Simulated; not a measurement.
Records of electronic-structure calculations.

```xyz
7
Lattice="2.997 0.000 0.000 -1.498 2.595 0.000 0.000 0.000 25.455" Properties=species:S:1:pos:R:3 subject="MoGe2N4 monolayer in a perpendicular field" method="plane-wave DFT, PBE-D3(BJ), built-in PAW (and 1 further level or step)" program="unnamed code" settings_of_one_run="cutoff 420 eV, 18×18×1 k-mesh, smearing width 0.02585 eV, 1 layers, stack MoGe2N4 monolayer" cost="4 runs, 3.9 min in all on 2 threads of Arm Neoverse V1, shared host (the runs of this entry)" notes="The program’s warnings: xc potential rough in thin density. Semilocal functionals give gaps that are too small, and excitons are not included. Spin-orbit coupling is left out, which matters for the bands of elements this heavy. The outer anions sit over the metal atoms, one of several polytypes of such layers and not the lowest for every compound." gap_without_field="1.23 eV" ionisation_energy_upper_face="5.67 eV" electron_affinity_upper_face="4.44 eV" equivalent_conductor_thickness_atoms_held="8.31 Å"
N     0.000    0.000    9.000
Ge    0.000    1.730    9.638
N     0.000    1.730   11.513
Mo    0.000    0.000   12.727
N     0.000    1.730   13.942
Ge    0.000    1.730   15.817
N     0.000    0.000   16.455
```

[Logs are printed without paths, hosts, clocks, repeated set-up lines and the standing remarks that a program may print on its own settings, such as how far it seeks lower states.]

[Hosts, paths, dates, database ids (printed as entryN), source tags and the programs' standing remarks are cut or masked in the printed files.]

[Maps of the electrostatic potential energy from the program leave out the sawtooth potential of an applied field or a dipole correction, so their vacuum need not be flat; planar profiles and work functions include it.]
